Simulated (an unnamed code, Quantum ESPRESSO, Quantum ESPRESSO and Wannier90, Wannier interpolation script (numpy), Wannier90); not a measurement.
# Spin Hall response of 1T TaSSe monolayer

Aim: the intrinsic spin Hall conductivity of 1T TaSSe monolayer and its change with filling.

Main program and level: Quantum ESPRESSO and Wannier90; PBE, plane waves, spinors with spin–orbit coupling; Wannier interpolation.

## Step 1: Set-up

The cell holds 3 atoms: 1 Ta, 1 S and 1 Se. Its edges and angles: a = 3.876 Å, b = 3.876 Å, c = 16.250 Å, α = 90.0°, β = 90.0°, γ = 120.0°. own sheet built from covalent radii, 13 A of vacuum; start for a relaxation. Vacuum lies along c.

 

## Step 2: Coarse relaxation

The built sheet is only a guess, so atoms and in-plane cell are relaxed first, cheaply: no spin–orbit coupling and a coarse mesh. The height of the cell is held.

input.yaml reads:

```yaml
crystal:
  lattice:
    - [3.8759, 0.0, 0.0]
    - [-1.93795, 3.356628, 0.0]
    - [0.0, 0.0, 16.25]
  atoms:
    - { symbol: Ta, position: [0.0, 0.0, 0.50513127] }
    - { symbol: S, position: [0.33333333, 0.66666667, 0.59755154] }
    - { symbol: Se, position: [0.66666667, 0.33333333, 0.39731718] }
kpoints:
  mp_grid: { grid: [5, 5, 1] }
scf:
  occupations: { method: fermi_dirac, width: 0.05 }
  max_iter: 100
  lower_state_search: "off"
hamiltonian:
  xc: pbe
  pseudopotentials: { kind: paw, paw: { folder: soft_1 } }
relax:
  adjacent_minimum: "off"
  f_tol: 0.05
  max_steps: 40
  cell: { fix: [c, alpha, beta] }
```

Run with:

```console
dft run input.yaml --threads 4 --pin off --max-ram 10240MiB --backend cpu --events-out ev --progress --plain --runs-dir out
```

Numbers of over 12 decimals in the logs are rounded to 6 here.

Output:

```text
Engine: dft, aarch64-unknown-linux-gnu
Pseudopotentials: kind: paw
Pseudopotential: Ta, paw, valence charge 13, recommended cutoff 420 eV (normal), soft_1/Ta.paw
Pseudopotential: S, paw, valence charge 6, recommended cutoff 420 eV (normal), soft_1/S.paw
Pseudopotential: Se, paw, valence charge 16, recommended cutoff 420 eV (normal), soft_1/Se.paw
Functional definition: PBE
[...]
F+E_penalty+E_count = -16307.14317813 eV   max|allowed force component| = 1.738e-3 eV/Å   (the final SCF, on the basis selected at the relaxed cell)
  cell:  # Å, volume = 168.5862 Å³
    - [3.461139, 0, 0]
    - [-1.730569, 2.997434, 0]
    - [0, 0, 16.25]
  atoms:
    - { symbol: Ta, position: [0, 0, 0.503922] }
    - { symbol: S, position: [0.333333, 0.666667, 0.594936] }
    - { symbol: Se, position: [0.666667, 0.333333, 0.401143] }
[key lines of the parts left out:]
SCF converged after 7 iterations
Free energy (F): -16307.143178 eV
Fermi energy:    1.030156 eV
P = ⅓ Tr σ = 0.0002 GPa (0.002 kbar)
```

It took 5.1 s on 4 threads of Arm Neoverse V2, shared host; peak memory 0.46 GiB.

The steps of the relaxation:

| step | energy less that of the first step (eV) | largest force component (eV/Å) | pressure (GPa) | volume (Å³) |
| --- | --- | --- | --- | --- |
| 1 | 0.0000 | 2.2442 | -6.52 | 211.41 |
| 2 | -0.8335 | 0.0768 | -2.88 | 200.88 |
| 3 | -1.2088 | 0.5796 | -0.57 | 181.35 |
| 4 | -1.2982 | 0.1967 | 0.24 | 163.94 |
| 5 | -1.3144 | 0.0127 | -0.05 | 169.13 |
| 6 | -1.3146 | 0.0011 | 0.00 | 168.59 |
| 7* | -1.3134 | 0.0017 | 0.00 | 168.59 |

Relaxation steps marked * repeat the geometry before them on a plane-wave basis chosen anew for their cell, so energy and pressure can jump there.

The run keeps the 6 symmetry operations that it works with, so distortions that break them were not tested.

| cell as run | before | after | change |
| --- | --- | --- | --- |
| a (Å) | 3.876 | 3.461 | -10.7 % |
| b (Å) | 3.876 | 3.461 | -10.7 % |

The atoms that moved most (Å, along periodic axes as changes of fractional coordinates times the final cell, across vacuum about the mean position):

```csv
atom,dx,dy,dz,length
Se3,0.000,0.000,0.062,0.062
S2,0.000,0.000,-0.043,0.043
Ta1,0.000,0.000,-0.020,0.020
```

Final coordinates:

```xyz
3
Lattice="3.4611 0.0000 0.0000 -1.7306 2.9974 0.0000 0.0000 0.0000 16.2500" Properties=species:S:1:pos:R:3
Ta    0.0000    0.0000    8.1887
S     0.0000    1.9983    9.6677
Se    1.7306    0.9991    6.5186
```

## Step 3: Relaxation

A finer mesh and a tighter force limit finish the relaxation; a new start also renews the basis for the changed cell.

input.yaml, the sections that differ from step 2:

```yaml
crystal:
  lattice:
    - [3.4611388277, 0.0, 0.0]
    - [-1.7305694138, 2.9974341508, 0.0]
    - [0.0, 0.0, 16.25]
  atoms:
    - { symbol: Ta, position: [0.0, 0.0, 0.5039215194] }
    - { symbol: S, position: [0.3333333333, 0.6666666667, 0.5949356619] }
    - { symbol: Se, position: [0.6666666667, 0.3333333333, 0.4011428088] }
kpoints:
  mp_grid: { grid: [8, 8, 1] }
relax:
  adjacent_minimum: "off"
  f_tol: 0.01
  max_steps: 60
  cell: { fix: [c, alpha, beta] }
# scf, hamiltonian: as in step 2
```

Output:

```text
[...]
Crystal: 3 atoms, lattice volume = 168.586 Å³
Basis set: ecut = 420 eV, 3265 PW (Γ), exchange–correlation on 48×48×240 points (8 copies of the dense FFT grid, shifted against one another)
Bands: 22, of which v1, the nominal top of the filled ones, is band 18 counted from 1 (17 counted from 0)
Symmetry: 6 space group operations
[...]
k-points: 10 of 64 (time reversal used)
[...]
P = ⅓ Tr σ = -0.0127 GPa (-0.127 kbar)
--- Relaxed structure (4 steps of the walk, 3 accepted, 1 SCFs on fresh bases) ---
[...]
cell:  # Å, volume = 166.7735 Å³
    - [3.442480, -2.871192471517752e-11, 0]
    - [-1.721240, 2.981275, 0]
    - [0, 0, 16.25]
  atoms:
    - { symbol: Ta, position: [-2.607333783309355e-19, 0, 0.504397] }
    - { symbol: S, position: [0.333333, 0.666667, 0.595704] }
    - { symbol: Se, position: [0.666667, 0.333333, 0.399899] }
[key lines of the parts left out:]
SCF converged after 5 iterations
Free energy (F): -16307.109712 eV
Fermi energy:    1.000069 eV
```

It took 4.1 s on 4 threads; peak memory 0.43 GiB.

The steps of the relaxation:

```csv
step,energy less that of the first step (eV),largest force component (eV/Å),pressure (GPa),volume (Å³)
1,0.0000,0.2494,-0.01,168.59
2,0.0031,0.3871,-0.34,165.38
3,-0.0045,0.0393,0.04,166.75
4,-0.0046,0.0046,-0.01,166.77
5*,-0.0045,0.0046,-0.01,166.77
```

Relaxation steps marked * repeat the geometry before them on a plane-wave basis chosen anew for their cell, so energy and pressure can jump there. Relaxation step 2 was tried and not accepted.

The run keeps the 6 symmetry operations that it works with, so distortions that break them were not tested.

```csv
cell as run,before,after,change
a (Å),3.461,3.442,-0.5 %
b (Å),3.461,3.442,-0.5 %
```

The atoms that moved most (Å, along periodic axes as changes of fractional coordinates times the final cell, across vacuum about the mean position):

```
atom     dx     dy      dz  length
 Se3  0.000  0.000  -0.020   0.020
  S2  0.000  0.000   0.012   0.012
 Ta1  0.000  0.000   0.008   0.008
```

Final coordinates:

```
Ta S Se
1.0
     3.44248    0.00000    0.00000
    -1.72124    2.98128    0.00000
     0.00000    0.00000   16.25000
Ta S Se
1 1 1
Cartesian
  0.0000 0.0000 8.1965
  0.0000 1.9875 9.6802
  1.7212 0.9938 6.4984
```

The relaxations use PAW potentials, the runs below norm-conserving ones.

## Step 4: The state with spin–orbit coupling

Without spin–orbit coupling the spin Hall conductivity of a non-magnetic crystal vanishes, so the run uses two-component states. It also sets the energy scale for the windows of the Wannier step.

scf.in reads:

```
&control
  calculation = 'scf', prefix = 'w', outdir = './tmp', pseudo_dir = './pseudo'
/
&system
  ibrav = 0, nat = 3, ntyp = 3
  ecutwfc = 73
  occupations = 'smearing', smearing = 'fd', degauss = 0.003675
  nbnd = 49
  noncolin = .true., lspinorb = .true.
/
&electrons
  conv_thr = 1e-09, mixing_beta = 0.4, mixing_mode = 'plain', electron_maxstep = 100
/
CELL_PARAMETERS angstrom
 3.44248030 -0.00000000 0.00000000
 -1.72124015 2.98127539 -0.00000000
 0.00000000 -0.00000000 16.25000000
ATOMIC_SPECIES
 Ta 1.0 Ta.upf
 S 1.0 S.upf
 Se 1.0 Se.upf
ATOMIC_POSITIONS crystal
 Ta -0.00000000 0.00000000 0.50439720
 S 0.33333333 0.66666667 0.59570393
 Se 0.66666667 0.33333333 0.39989886
K_POINTS automatic
 7 7 1 0 0 0
```

Run with:

```console
OMP_NUM_THREADS=1 mpirun -n 4 pw.x -nk 4 -in scf.in > scf.out
```

Output:

```text
[excerpt: banner, timings and solver notes left out]
Program PWSCF v.7.5 starts
     bravais-lattice index     =            0
     lattice parameter (alat)  =       6.5053  a.u.
     unit-cell volume          =    1125.4431 (a.u.)^3
     number of atoms/cell      =            3
     number of atomic types    =            3
     number of electrons       =        35.00
     number of Kohn-Sham states=           49
     kinetic-energy cutoff     =      73.0000  Ry
     charge density cutoff     =     292.0000  Ry
     scf convergence threshold =      1.0E-09
     mixing beta               =       0.4000
     number of iterations used =            8  plain     mixing
     Exchange-correlation= PBE
                           (   1   4   3   4   0   0   0)
     Non magnetic calculation with spin-orbit
     celldm(1)=   6.505345  celldm(2)=   0.000000  celldm(3)=   0.000000
     celldm(4)=   0.000000  celldm(5)=   0.000000  celldm(6)=   0.000000
     crystal axes: (cart. coord. in units of alat)
               a(1) = (   1.000000  -0.000000   0.000000 )
               a(2) = (  -0.500000   0.866025  -0.000000 )
               a(3) = (   0.000000  -0.000000   4.720434 )
     reciprocal axes: (cart. coord. in units 2 pi/alat)
               b(1) = (  1.000000  0.577350  0.000000 )
               b(2) = (  0.000000  1.154701  0.000000 )
               b(3) = (  0.000000  0.000000  0.211845 )
     PseudoPot. # 1 for Ta read from file:
     ./pseudo/Ta.upf
     Pseudo is Norm-conserving + core correction, Zval = 13.0
     Generated using ONCVPSP code by D. R. Hamann
     PseudoPot. # 2 for S  read from file:
     ./pseudo/S.upf
     Pseudo is Norm-conserving + core correction, Zval =  6.0
     Generated using ONCVPSP code by D. R. Hamann
     PseudoPot. # 3 for Se read from file:
     ./pseudo/Se.upf
     Pseudo is Norm-conserving + core correction, Zval = 16.0
     Generated using ONCVPSP code by D. R. Hamann
     atomic species   valence    mass     pseudopotential
     Ta               13.00     1.00000     Ta( 1.00)
     S                 6.00     1.00000     S ( 1.00)
     Se               16.00     1.00000     Se( 1.00)
      6 Sym. Ops. (no inversion) found
   Cartesian axes
     site n.     atom                  positions (alat units)
         1        Ta     tau(   1) = (   0.0000000   0.0000000   2.3809735  )
[... cut ...]
   -46.3014 -46.3011 -46.2910 -46.2909 -40.4384 -40.4381 -31.8286 -31.8256
   -31.6893 -31.6883 -12.0809 -12.0761 -11.8254 -11.8050  -4.4334  -4.4161
    -3.7401  -3.7059  -2.9130  -2.8905  -2.6445  -2.5640  -1.7759  -1.7375
    -1.3082  -1.2340   1.2166   1.2693   2.4610   2.5384   3.6711   3.7184
     4.5153   4.5860   5.8493   5.9347   7.0237   7.0537   7.5289   7.5464
     7.9505
          k = 0.1429 0.5774 0.0000 ( 11872 PWs)   bands (ev):
   -67.5433 -67.5433 -47.2008 -47.2006 -47.1879 -47.1878 -46.3094 -46.3092
   -46.3016 -46.3012 -46.2909 -46.2909 -40.4452 -40.4448 -31.8586 -31.8551
   -31.6909 -31.6899 -11.9364 -11.9228 -11.5298 -11.5224  -5.0592  -5.0524
    -3.7147  -3.6469  -2.8684  -2.8174  -2.6441  -2.5564  -1.9390  -1.8642
    -1.5767  -1.5125   1.1060   1.1294   3.1849   3.2211   3.5925   3.6709
     4.9026   4.9261   5.6952   5.7557   6.8465   6.9410   7.1563   7.1969
     8.8061
          k = 0.2857 0.4949 0.0000 ( 11891 PWs)   bands (ev):
   -67.5429 -67.5429 -47.2008 -47.2006 -47.1879 -47.1878 -46.3095 -46.3091
   -46.3017 -46.3010 -46.2910 -46.2909 -40.4468 -40.4463 -31.8555 -31.8500
   -31.7039 -31.7022 -11.7635 -11.7190 -11.6352 -11.6202  -4.4327  -4.4106
    -3.8936  -3.8318  -3.3239  -3.2840  -2.5458  -2.5021  -2.3589  -2.3360
    -1.8862  -1.8505   2.0630   2.1733   2.3381   2.4488   3.3754   3.4211
     4.6768   4.7750   5.9022   6.0105   7.1341   7.1623   8.2114   8.3594
     8.5096
     the Fermi energy is     1.1946 ev
!    total energy              =    -395.16343090 Ry
     estimated scf accuracy    <          8.0E-10 Ry
     smearing contrib. (-TS)   =      -0.00231640 Ry
     internal energy E=F+TS    =    -395.16111450 Ry
     The total energy is F=E-TS. E is the sum of the following terms:
     one-electron contribution =   -1288.74770566 Ry
     hartree contribution      =     641.95239175 Ry
     xc contribution           =     -84.42167351 Ry
     ewald contribution        =     336.05587292 Ry
     convergence has been achieved in  11 iterations
     XML data file, charge density, pseudopotentials, collected wavefunctions
     Called by init_run:
     Called by electrons:
     Called by c_bands:
     Called by *egterg:
     Called by h_psi:
     General routines
     Parallel routines
=------------------------------------------------------------------------------=
   JOB DONE.
=------------------------------------------------------------------------------=
=------------------------------------------------------------------------------=
   JOB DONE.
=------------------------------------------------------------------------------=
```

This step gave:

* Fermi energy: 1.195 eV

The run, held to time reversal, converged; its Fermi energy lies at 1.19 eV on this program's zero.

## Step 5: States along a path

A path that lies mostly off the mesh serves as the test of the interpolation.

bands.in reads:

```
&control
  calculation = 'bands', prefix = 'w', outdir = './tmp', pseudo_dir = './pseudo', verbosity = 'low'
/
&system
  ibrav = 0, nat = 3, ntyp = 3
  ecutwfc = 73
  occupations = 'smearing', smearing = 'fd', degauss = 0.003675
  nbnd = 49
  noncolin = .true., lspinorb = .true.
/
&electrons
  conv_thr = 1e-09, mixing_beta = 0.4, mixing_mode = 'plain', electron_maxstep = 100, diago_full_acc = .true.
/
CELL_PARAMETERS angstrom
 3.44248030 -0.00000000 0.00000000
 -1.72124015 2.98127539 -0.00000000
 0.00000000 -0.00000000 16.25000000
ATOMIC_SPECIES
 Ta 1.0 Ta.upf
 S 1.0 S.upf
 Se 1.0 Se.upf
ATOMIC_POSITIONS crystal
 Ta -0.00000000 0.00000000 0.50439720
 S 0.33333333 0.66666667 0.59570393
 Se 0.66666667 0.33333333 0.39989886
K_POINTS crystal_b
4
 0.00000000 0.00000000 0.00000000 10
 0.50000000 -0.00000000 0.00000000 10
 0.33333333 0.33333333 -0.00000000 10
 0.00000000 0.00000000 0.00000000 10
```

Run with:

```console
OMP_NUM_THREADS=1 mpirun -n 4 pw.x -nk 4 -in bands.in > bands.out
```

Output:

```text
[excerpt: banner, timings and solver notes left out]
[banner, memory and clock lines left out]
     bravais-lattice index     =            0
     lattice parameter (alat)  =       6.5053  a.u.
     unit-cell volume          =    1125.4431 (a.u.)^3
     number of atoms/cell      =            3
     number of atomic types    =            3
     number of electrons       =        35.00
     number of Kohn-Sham states=           49
     kinetic-energy cutoff     =      73.0000  Ry
     charge density cutoff     =     292.0000  Ry
     Exchange-correlation= PBE
[...]
-67.5519 -67.5519 -47.2016 -47.2016 -47.1879 -47.1879 -46.3108 -46.3108
   -46.3008 -46.3008 -46.2914 -46.2914 -40.4033 -40.4033 -31.6874 -31.6874
   -31.6614 -31.6614 -13.4471 -13.4471 -12.1770 -12.1770  -4.8693  -4.8693
    -2.4562  -2.4562  -2.4013  -2.4013  -1.4213  -1.4213   0.6874   0.6874
     0.9388   0.9388   1.2018   1.2018   1.3377   1.3377   1.6664   1.6664
     5.0773   5.0773   5.1436   5.1436   5.1488   5.1488   5.8524   5.8524
     6.3013
     XML data file, pseudopotentials, collected wavefunctions
```

## Step 6: States on the Wannier mesh

This interface needs every point of a uniform mesh, without symmetry, and many empty states for the outer window.

nscf.in reads:

```
&control
  calculation = 'nscf', prefix = 'w', outdir = './tmp', pseudo_dir = './pseudo', verbosity = 'low'
/
&system
  ibrav = 0, nat = 3, ntyp = 3
  ecutwfc = 73
  occupations = 'smearing', smearing = 'fd', degauss = 0.003675
  nbnd = 112
  noncolin = .true., lspinorb = .true.
  nosym = .true., noinv = .true.
/
&electrons
  conv_thr = 1e-09, mixing_beta = 0.4, mixing_mode = 'plain', electron_maxstep = 100, diago_full_acc = .true.
/
CELL_PARAMETERS angstrom
 3.44248030 -0.00000000 0.00000000
 -1.72124015 2.98127539 -0.00000000
 0.00000000 -0.00000000 16.25000000
ATOMIC_SPECIES
 Ta 1.0 Ta.upf
 S 1.0 S.upf
 Se 1.0 Se.upf
ATOMIC_POSITIONS crystal
 Ta -0.00000000 0.00000000 0.50439720
 S 0.33333333 0.66666667 0.59570393
 Se 0.66666667 0.33333333 0.39989886
K_POINTS crystal
25
 0.0000000000 0.0000000000 0.0000000000 0.04000000
 0.0000000000 0.2000000000 0.0000000000 0.04000000
 0.0000000000 0.4000000000 0.0000000000 0.04000000
 ... (the rest of the uniform mesh)
```

Run with:

```console
OMP_NUM_THREADS=1 mpirun -n 4 pw.x -nk 4 -in nscf.in > nscf.out
```

Output:

```text
[excerpt: banner, timings and solver notes left out]
[banner, memory and clock lines left out]
     bravais-lattice index     =            0
     lattice parameter (alat)  =       6.5053  a.u.
     unit-cell volume          =    1125.4431 (a.u.)^3
     number of atoms/cell      =            3
     number of atomic types    =            3
     number of electrons       =        35.00
     number of Kohn-Sham states=          112
     kinetic-energy cutoff     =      73.0000  Ry
     charge density cutoff     =     292.0000  Ry
[...]
14.6004  14.6138  14.6855  14.6972  15.0455  15.0551  15.4613  15.4983
    15.8952  15.9038  15.9774  16.0127  16.2114  16.2329  16.7669  16.7849
    17.7303  17.7434  18.0538  18.0604  18.2894  18.3594  18.9878  18.9951
    19.4543  19.4627  19.8644  19.8753  20.2466  20.2973  20.3793  20.3974
    20.8465  20.8677  21.2436  21.2798  22.3497  22.3795  22.4960  22.5421
     the Fermi energy is     1.1963 ev
     (compare with:     1.1946 eV, computed in scf)
     XML data file, pseudopotentials, collected wavefunctions
```

## Step 7: The interface to Wannier90

Overlaps between neighbouring points give spreads and the position operator; the spin matrices serve the spin current.

pw2wan.in reads:

```
&inputpp
  outdir = './tmp', prefix = 'w', seedname = 'w'
  write_mmn = .true., write_amn = .true., write_spn = .true., spn_formatted = .true.
/
```

Run with:

```console
OMP_NUM_THREADS=1 mpirun -n 4 pw2wannier90.x -in pw2wan.in > pw2wannier90.out
```

Output:

```text
[excerpt: banner, timings and solver notes left out]
[banner, memory and clock lines left out]
     Reading nscf_save data
     ./tmp/w.save/
     IMPORTANT: XC functional enforced from input :
     Exchange-correlation= PBE
                           (   1   4   3   4   0   0   0)
     Any further DFT definition will be discarded
     Please, verify this is what you really want
     Reading collected, re-writing distributed wavefunctions
      Spin CASE ( non-collinear )
  Wannier mode is: standalone
  -----------------
  *** Reading nnkp
  -----------------
[...]
0.000000    0.000000    2.380987  2  1  1    1.000000
[... cut ...]
  *** Compute  A projections
  Number of local k points =       25
  AMN calculated
  ---------------
  *** Compute  M
  ---------------
  Number of local k points =       25
  MMN calculated
  ------------------
  *** Compute  Spin
  ------------------
  Number of local k points =       25
  SPIN calculated
  *** Orbital terms are not computed
  *** SHC terms are not computed
  ----------------
  *** Write bands
  ----------------
  *** Plot info is not printed
  *** Parity info is not printed
  ------------
  *** Stop pp
  ------------
     Internal routines:
     Internal routines:
```

(Continued in part 2 of 3.)

[Logs and program files are shortened in this print: banners, set-up blocks, solver, clock and traceback lines can be left out without a mark of their own.]

[Logs are printed without paths, hosts, clocks, repeated set-up lines and the standing remarks that a program may print on its own settings, such as how far it seeks lower states.]

[Hosts, paths, dates, database ids (printed as entryN), source tags and the programs' standing remarks are cut or masked in the printed files.]

[Where a cell is said to come from a database of computed structures, the database is the Materials Project.]

[Lattice constants of own cells that a recipe calls measured were typed without a cited source.]
